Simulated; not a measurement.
# Au(100) / 2 × (2 Ag(100), 2 Au(100)) / Au(100): do interface resistances add?, part 2 of 2

Aim: resistance against the number of bilayers, first Au(100) / 2 × (2 Ag(100), 2 Au(100)) / Au(100).

unnamed code; plane-wave DFT, PBE, PAW files; ballistic transport by layer matching (Landauer), zero bias; PAW set soft_1 (the session's first sound run).

So far. Step 2 (With 2 films): The lead's potential steps by 1 meV from period to period, small in itself. The program estimates the junction's conductance to 4.8 % from the k-mesh, 0.4 % from the leads' distance from neutral and 0.1 % from their steps. Step 3 (With 3 films, bilayers 3): The conductance of the junction is 7.5e14 S/m², 2.9 % under the 7.8e14 S/m² of the last finished run, within the error estimates, leads' steps apart, of 4.8 and 5.6 %.

## (4) With 4 films, bilayers 4

The stack now holds 4 films; the k-mesh follows the cell, and the energies span -0.27 to 0.27 eV.

System of this step: Au(100) / 4 × (2 Ag(100), 2 Au(100)) / Au(100). The cell holds 22 atoms: 14 Au and 8 Ag. Cell: a = 2.884 Å, b = 2.884 Å, c = 44.956 Å, α = 90.0°, β = 90.0°, γ = 90.0°. It derives from Au and Ag. Regions: lead, 8 atoms (8 Au); films, 14 atoms (8 Ag and 6 Au). The structure is stacked along c, and the current runs across the ab planes.

The input, input.yaml:

```yaml
crystal:
  lattice:
    - [2.8837582304, 0.0, 0.0]
    - [0.0, 2.8837582304, 0.0]
    - [0.0, 0.0, 44.9563360903]
  atoms:
    - { symbol: Au, position: [0.0, 0.0, 0.02267895] }
    - { symbol: Au, position: [0.5, 0.5, 0.0680368501] }
    - { symbol: Au, position: [0.0, 0.0, 0.1133947502] }
    - { symbol: Au, position: [0.5, 0.5, 0.1587526503] }
    - { symbol: Ag, position: [0.0, 0.0, 0.2042434377] }
    - { symbol: Ag, position: [0.5, 0.5, 0.2498671126] }
    - { symbol: Au, position: [0.0, 0.0, 0.2953579001] }
    - { symbol: Au, position: [0.5, 0.5, 0.3407158001] }
    - { symbol: Ag, position: [0.0, 0.0, 0.3862065876] }
    - { symbol: Ag, position: [0.5, 0.5, 0.4318302625] }
    - { symbol: Au, position: [0.0, 0.0, 0.47732105] }
    - { symbol: Au, position: [0.5, 0.5, 0.52267895] }
    - { symbol: Ag, position: [0.0, 0.0, 0.5681697375] }
    - { symbol: Ag, position: [0.5, 0.5, 0.6137934124] }
    - { symbol: Au, position: [0.0, 0.0, 0.6592841999] }
    - { symbol: Au, position: [0.5, 0.5, 0.7046420999] }
    - { symbol: Ag, position: [0.0, 0.0, 0.7501328874] }
    - { symbol: Ag, position: [0.5, 0.5, 0.7957565623] }
    - { symbol: Au, position: [0.0, 0.0, 0.8412473497] }
    - { symbol: Au, position: [0.5, 0.5, 0.8866052498] }
    - { symbol: Au, position: [0.0, 0.0, 0.9319631499] }
    - { symbol: Au, position: [0.5, 0.5, 0.97732105] }
kpoints:
  mp_grid: { grid: [13, 13, 1] }
hamiltonian:
  xc: pbe
  pseudopotentials: { kind: paw, paw: { folder: soft_1 } }
scf:
  occupations: { method: fermi_dirac, width: 0.1 }
output:
  transmission:
    leads: [[0, 1]]
    kmesh: [26, 26]
    e_range: [-0.27, 0.27]
    de: 0.036
  write_potential: true
  write_density: true
  volumetric_format: npy
```

On the command line:

```sh
> dft run input.yaml --threads 4 --pin off --max-ram 8192MiB --backend cpu --events-out ev --progress --plain --runs-dir out
```

Numbers of over 12 decimals in the logs are rounded to 6 here.

The log of the run:

```text
[...]
Crystal: 22 atoms, lattice volume = 373.860 Å³
Basis set: ecut = 420 eV, 7243 PW (Γ)
Bands: 251, of which v1, the nominal top of the filled ones, is band 209 counted from 1 (208 counted from 0)
Symmetry: 16 space group operations
[...]
k-points: 28 of 169
[...]
--- Transmission ---
  basis      : 69 plane waves across, 61 finite elements along
  points     : 105, standing for a mesh of 26 x 26
[...]
filled         : 24.3 meV over the level at which it is neutral
    channels       : 9.423077e-1 a spin
[...]
slowest decay  : 0.0322 /Å at (0.4615, 0.4231)
  junction   : crystal 0 to crystal 0, 0.70 to 43.62 Å
    transmission   : 7.937914e-1 a spin
[...]
resistance     : 2.2296e-4 Ω µm² beyond half of each lead's own
[key lines of the parts left out:]
SCF converged after 16 iterations
Free energy (F): -244842.048641 eV
Fermi energy:    19.477994 eV
```

Wall time 1.7 min (4 threads of Intel Xeon Platinum 8488C (Sapphire Rapids), shared host); peak memory 3 GiB; 6.6 min of CPU time.

This step gave:

- free energy: -244842.0486 eV
- energy at zero smearing: -244841.9666 eV
- Fermi energy: 19.48 eV
- step of the lead's potential: 0.2 meV
- ballistic conductance of the lead: 8.82e14 S/m²
- estimated errors of the lead's conductance: 0, 5, 0.4 % (band edges, k-mesh, distance from neutral)
- lead conductance per cell: 0.9466 G₀
- conductance of the junction: 7.37e14 S/m²
- junction conductance per cell: 0.7910 G₀
- estimated errors of the junction's conductance: 0.1, 0, 5.8, 0, 0.3 % (energy step, band edges, k-mesh, leads' steps, distance from neutral)
- area resistance that the stack adds (contact term taken off, spin by spin): 0.2230 fΩ m²

Per spin. Table of transmission, zone mean by energy, zero at the Fermi level:

| energy (eV) | transmission, zone mean |
| --- | --- |
| -0.270 | 0.752 |
| -0.234 | 0.757 |
| -0.198 | 0.759 |
| -0.162 | 0.768 |
| -0.126 | 0.773 |
| -0.090 | 0.778 |
| -0.054 | 0.785 |
| -0.018 | 0.791 |
| 0.018 | 0.794 |
| 0.054 | 0.793 |
| 0.090 | 0.798 |
| 0.126 | 0.808 |
| 0.162 | 0.812 |
| 0.198 | 0.813 |
| 0.234 | 0.810 |
| 0.270 | 0.811 |

The conductance of the junction is 7.4e14 S/m², 2.3 % under the 7.5e14 S/m² of the last finished run, within the error estimates, leads' steps apart, of 5.6 and 5.8 %.

## (5) With 5 films, bilayers 5

The stack now holds 5 films; the k-mesh follows the cell, and the energies span -0.27 to 0.27 eV.

System of this step: Au(100) / 5 × (2 Ag(100), 2 Au(100)) / Au(100). The cell holds 26 atoms: 16 Au and 10 Ag. Its edges and angles: a = 2.884 Å, b = 2.884 Å, c = 53.137 Å, α = 90.0°, β = 90.0°, γ = 90.0°. It derives from Au and Ag. Regions: lead, 8 atoms (8 Au); films, 18 atoms (10 Ag and 8 Au). The structure is stacked along c, and the current runs across the ab planes.

The input, input.yaml:

```yaml
crystal:
  lattice:
    - [2.8837582304, 0.0, 0.0]
    - [0.0, 2.8837582304, 0.0]
    - [0.0, 0.0, 53.1367326129]
  atoms:
    - { symbol: Au, position: [0.0, 0.0, 0.0191875272] }
    - { symbol: Au, position: [0.5, 0.5, 0.0575625815] }
    - { symbol: Au, position: [0.0, 0.0, 0.0959376358] }
    - { symbol: Au, position: [0.5, 0.5, 0.1343126901] }
    - { symbol: Ag, position: [0.0, 0.0, 0.1728001738] }
    - { symbol: Ag, position: [0.5, 0.5, 0.2114000869] }
    - { symbol: Au, position: [0.0, 0.0, 0.2498875706] }
    - { symbol: Au, position: [0.5, 0.5, 0.2882626249] }
    - { symbol: Ag, position: [0.0, 0.0, 0.3267501086] }
    - { symbol: Ag, position: [0.5, 0.5, 0.3653500217] }
    - { symbol: Au, position: [0.0, 0.0, 0.4038375054] }
    - { symbol: Au, position: [0.5, 0.5, 0.4422125597] }
    - { symbol: Ag, position: [0.0, 0.0, 0.4807000434] }
    - { symbol: Ag, position: [0.5, 0.5, 0.5192999566] }
    - { symbol: Au, position: [0.0, 0.0, 0.5577874403] }
    - { symbol: Au, position: [0.5, 0.5, 0.5961624946] }
    - { symbol: Ag, position: [0.0, 0.0, 0.6346499783] }
    - { symbol: Ag, position: [0.5, 0.5, 0.6732498914] }
    - { symbol: Au, position: [0.0, 0.0, 0.7117373751] }
    - { symbol: Au, position: [0.5, 0.5, 0.7501124294] }
    - { symbol: Ag, position: [0.0, 0.0, 0.7885999131] }
    - { symbol: Ag, position: [0.5, 0.5, 0.8271998262] }
    - { symbol: Au, position: [0.0, 0.0, 0.8656873099] }
    - { symbol: Au, position: [0.5, 0.5, 0.9040623642] }
    - { symbol: Au, position: [0.0, 0.0, 0.9424374185] }
    - { symbol: Au, position: [0.5, 0.5, 0.9808124728] }
kpoints:
  mp_grid: { grid: [13, 13, 1] }
hamiltonian:
  xc: pbe
  pseudopotentials: { kind: paw, paw: { folder: soft_1 } }
scf:
  occupations: { method: fermi_dirac, width: 0.1 }
output:
  transmission:
    leads: [[0, 1]]
    kmesh: [26, 26]
    e_range: [-0.27, 0.27]
    de: 0.036
  write_potential: true
  write_density: true
  volumetric_format: npy
```

The log of the run:

```text
[...]
Crystal: 26 atoms, lattice volume = 441.888 Å³
Basis set: ecut = 420 eV, 8573 PW (Γ)
Bands: 297, of which v1, the nominal top of the filled ones, is band 247 counted from 1 (246 counted from 0)
Symmetry: 16 space group operations
[...]
k-points: 28 of 169
[...]
--- Transmission ---
  basis      : 69 plane waves across, 73 finite elements along
  points     : 105, standing for a mesh of 26 x 26
[...]
filled         : 28.6 meV over the level at which it is neutral
    channels       : 9.423077e-1 a spin
[...]
slowest decay  : 0.0295 /Å at (0.4615, 0.4231)
  junction   : crystal 0 to crystal 0, 0.70 to 51.80 Å
    transmission   : 7.918118e-1 a spin
[...]
resistance     : 2.3246e-4 Ω µm² beyond half of each lead's own
[key lines of the parts left out:]
SCF converged after 16 iterations
Free energy (F): -286325.766093 eV
Fermi energy:    19.406716 eV
```

It took 2.3 min on 4 threads; peak memory 4 GiB.

Numbers from this step:

- free energy: -286325.7661 eV
- energy at zero smearing: -286325.6621 eV
- Fermi energy: 19.41 eV
- step of the lead's potential: 1.7 meV
- ballistic conductance of the lead: 8.83e14 S/m²
- lead conductance per cell: 0.9473 G₀
- conductance of the junction: 7.32e14 S/m²
- junction conductance per cell: 0.7860 G₀
- estimated errors of the junction's conductance: 0.2, 0, 6.3, 0.4, 0.4 % (energy step, band edges, k-mesh, leads' steps, distance from neutral)
- area resistance that the stack adds (contact term taken off, spin by spin): 0.2325 fΩ m²

Per spin. The transmission, zone mean by energy, zero at the Fermi level:

| energy (eV) | transmission, zone mean |
| --- | --- |
| -0.270 | 0.740 |
| -0.234 | 0.742 |
| -0.198 | 0.744 |
| -0.162 | 0.760 |
| -0.126 | 0.768 |
| -0.090 | 0.770 |
| -0.054 | 0.781 |
| -0.018 | 0.787 |
| 0.018 | 0.792 |
| 0.054 | 0.784 |
| 0.090 | 0.787 |
| 0.126 | 0.790 |
| 0.162 | 0.785 |
| 0.198 | 0.786 |
| 0.234 | 0.787 |
| 0.270 | 0.814 |

The conductance of the junction is 7.3e14 S/m², 0.63 % under the 7.4e14 S/m² of the last finished run, within the error estimates, leads' steps apart, of 5.8 and 6.3 %.

## (6) The ladder

Times are for 4 threads of Intel Xeon Platinum 8488C (Sapphire Rapids), shared host. The runs compared:

| no. | bilayers | area resistance that the stack adds (contact term taken off, spin by spin) (fΩ m²) | conductance of the junction (S/m²) | time | memory (GiB) |
| --- | --- | --- | --- | --- | --- |
| 1 | 2 | 0.1535 | 7.77e14 | 2.1 min | 1.5 |
| 2 | 3 | 0.1936 | 7.54e14 | 74 s | 2.2 |
| 3 | 4 | 0.2230 | 7.37e14 | 1.7 min | 3.0 |
| 4 | 5 | 0.2325 | 7.32e14 | 2.3 min | 4.0 |

## (7) With 3 films

A repeat with a changed input, to see how far the result depends on it.

This step: plane-wave DFT, PBE, PAW files; ballistic transport by layer matching (Landauer), zero bias; changed: basis.xc_grid = 2, hamiltonian.pseudopotentials = {"kind": "nc", "accuracy": "standard"}.

System of this step: Au(100) / 3 × (2 Ag(100), 2 Au(100)) / Au(100). The cell holds 18 atoms: 12 Au and 6 Ag. Its edges and angles: a = 2.884 Å, b = 2.884 Å, c = 36.776 Å, α = 90.0°, β = 90.0°, γ = 90.0°. It derives from Au and Ag. Regions: lead, 8 atoms (8 Au); films, 10 atoms (6 Ag and 4 Au). The structure is stacked along c, and the current runs across the ab planes.

The input, input.yaml:

```yaml
crystal:
  lattice:
    - [2.8837582304, 0.0, 0.0]
    - [0.0, 2.8837582304, 0.0]
    - [0.0, 0.0, 36.7759395677]
  atoms:
    - { symbol: Au, position: [0.0, 0.0, 0.0277236289] }
    - { symbol: Au, position: [0.5, 0.5, 0.0831708866] }
    - { symbol: Au, position: [0.0, 0.0, 0.1386181444] }
    - { symbol: Au, position: [0.5, 0.5, 0.1940654021] }
    - { symbol: Ag, position: [0.0, 0.0, 0.2496751066] }
    - { symbol: Ag, position: [0.5, 0.5, 0.3054472577] }
    - { symbol: Au, position: [0.0, 0.0, 0.3610569622] }
    - { symbol: Au, position: [0.5, 0.5, 0.4165042199] }
    - { symbol: Ag, position: [0.0, 0.0, 0.4721139244] }
    - { symbol: Ag, position: [0.5, 0.5, 0.5278860756] }
    - { symbol: Au, position: [0.0, 0.0, 0.5834957801] }
    - { symbol: Au, position: [0.5, 0.5, 0.6389430378] }
    - { symbol: Ag, position: [0.0, 0.0, 0.6945527423] }
    - { symbol: Ag, position: [0.5, 0.5, 0.7503248934] }
    - { symbol: Au, position: [0.0, 0.0, 0.8059345979] }
    - { symbol: Au, position: [0.5, 0.5, 0.8613818556] }
    - { symbol: Au, position: [0.0, 0.0, 0.9168291134] }
    - { symbol: Au, position: [0.5, 0.5, 0.9722763711] }
kpoints:
  mp_grid: { grid: [13, 13, 1] }
hamiltonian:
  xc: pbe
  pseudopotentials: { kind: nc, accuracy: standard }
scf:
  occupations: { method: fermi_dirac, width: 0.1 }
output:
  transmission:
    leads: [[0, 1]]
    kmesh: [26, 26]
    e_range: [-0.27, 0.27]
    de: 0.036
  write_potential: true
  write_density: true
  volumetric_format: npy
basis:
  xc_grid: 2
```

The log of the run:

```text
[...]
Crystal: 18 atoms, lattice volume = 305.831 Å³
Basis set: ecut = 1115.666836 eV, 25849 PW (Γ), exchange–correlation on 64×64×810 points (8 copies of the dense FFT grid, shifted against one another)
Bands: 206, of which v1, the nominal top of the filled ones, is band 171 counted from 1 (170 counted from 0)
Symmetry: 16 space group operations
[...]
k-points: 28 of 169
[...]
SCF iter   1: F=—  HF=-73739.942625 eV  |F-HF|=—  |Δ(HF+E_count)|=         —  Δρ=1.69e-1  dr2=4.10e2  ethr=3.10e-3  ⟨swp⟩=7.8  Hψ=23510  notcnv=0  defer=402
[...]
SCF iter  16: F=-73702.412104 eV  HF=-73702.412104 eV  |F-HF|=1.88e-8  |Δ(HF+E_count)|=   8.06e-9  Δρ=9.36e-7  dr2=1.97e-8  ethr=2.92e-11  ⟨swp⟩=17.9  Hψ=32685  notcnv=0
SCF 1 converged in 16 iterations: F = -73702.412104 eV  dr2 = 1.97e-8
transmission: 967 of 9660 steps passed
transmission: 1932 of 9660 steps passed
[...]
transmission: 9660 of 9660 steps passed
SCF converged after 16 iterations
Free energy (F): -73702.412104 eV
[...]
Internal energy: -73702.283996 eV  (E = F + TS)
E sigma→0 (E₀):  -73702.348050 eV
Entropy (-TS):   -0.128108 eV (-7.117 meV/atom)
Fermi energy:    19.732575 eV
[...]
--- Band table (eV; the first three rows and the last of 28) ---
  k-point 0: bands = [... 167 lower, 17.5323, 17.5419, 17.5419, 17.6277, 17.6373, 17.6373, 17.9246, 17.9246, ... 31 higher]
  k-point 1: bands = [... 167 lower, 17.4707, 17.5004, 17.5204, 17.5793, 17.7019, 17.7289, 17.7368, 17.9114, ... 31 higher]
  k-point 2: bands = [... 167 lower, 17.4574, 17.5153, 17.5197, 17.6338, 17.7836, 17.8488, 18.4733, 18.4799, ... 31 higher]
  k-point 27: bands = [... 167 lower, 21.6605, 21.6758, 22.0930, 22.4565, 22.8246, 23.0374, 23.0630, 23.8391, ... 31 higher]
--- Transmission ---
  basis      : 193 plane waves across, 92 finite elements along
  points     : 105, standing for a mesh of 26 x 26
[...]
filled         : 33.2 meV over the level at which it is neutral
    channels       : 9.423077e-1 a spin
[...]
slowest decay  : 0.0125 /Å at (0.5000, 0.2308)
  junction   : crystal 0 to crystal 0, 0.00 to 34.74 Å
    transmission   : 8.132323e-1 a spin
[...]
resistance     : 1.9381e-4 Ω µm² beyond half of each lead's own
```

The job ended after 12 min (4 threads; peak memory 6.6 GiB; 45 min of CPU time).

This step gave:

```
free energy                                                                : -73702.4121 eV
energy at zero smearing                                                    : -73702.3480 eV
Fermi energy                                                               : 19.73 eV
step of the lead's potential                                               : 2.4 meV
estimated errors of the lead's conductance                                 : 0, 5, 0.5 % (band edges, k-mesh, distance from neutral)
lead conductance per cell                                                  : 0.9482 G₀
conductance of the junction                                                : 7.54e14 S/m²
junction conductance per cell                                              : 0.8095 G₀
estimated errors of the junction's conductance                             : 0, 0, 5.6, 0.3, 0.8 % (energy step, band edges, k-mesh, leads' steps, distance from neutral)
area resistance that the stack adds (contact term taken off, spin by spin) : 0.1938 fΩ m²
```

Per spin. The transmission, zone mean by energy, zero at the Fermi level:

| energy (eV) | transmission, zone mean |
| --- | --- |
| -0.270 | 0.769 |
| -0.234 | 0.770 |
| -0.198 | 0.773 |
| -0.162 | 0.778 |
| -0.126 | 0.782 |
| -0.090 | 0.786 |
| -0.054 | 0.799 |
| -0.018 | 0.809 |
| 0.018 | 0.813 |
| 0.054 | 0.817 |
| 0.090 | 0.822 |
| 0.126 | 0.828 |
| 0.162 | 0.830 |
| 0.198 | 0.828 |
| 0.234 | 0.825 |
| 0.270 | 0.824 |

The conductance of the junction is unchanged within 0.05 %.

## (8) Summary of results

```
area resistance, 2 films : 0.153 fΩ m²
area resistance, 3 films : 0.194 fΩ m²
area resistance, 4 films : 0.223 fΩ m²
area resistance, 5 films : 0.232 fΩ m²
```

What this shows: The stack adds 0.15 fΩ m² with 2 films and 0.23 fΩ m² with 5. From 3 to 5 films it grows by 20 %, though no single step exceeds the two runs' error estimates together. The last film adds 0.0095 fΩ m², against 0.077 per film at the start: coherent reflections don't add like series resistors. Atoms sit on ideal sites and aren't relaxed. Spin-orbit coupling is left out, which matters for Au.

[Logs are printed without paths, hosts, clocks, repeated set-up lines and the standing remarks that a program may print on its own settings, such as how far it seeks lower states.]

[Hosts, paths, dates, database ids (printed as entryN), source tags and the programs' standing remarks are cut or masked in the printed files.]
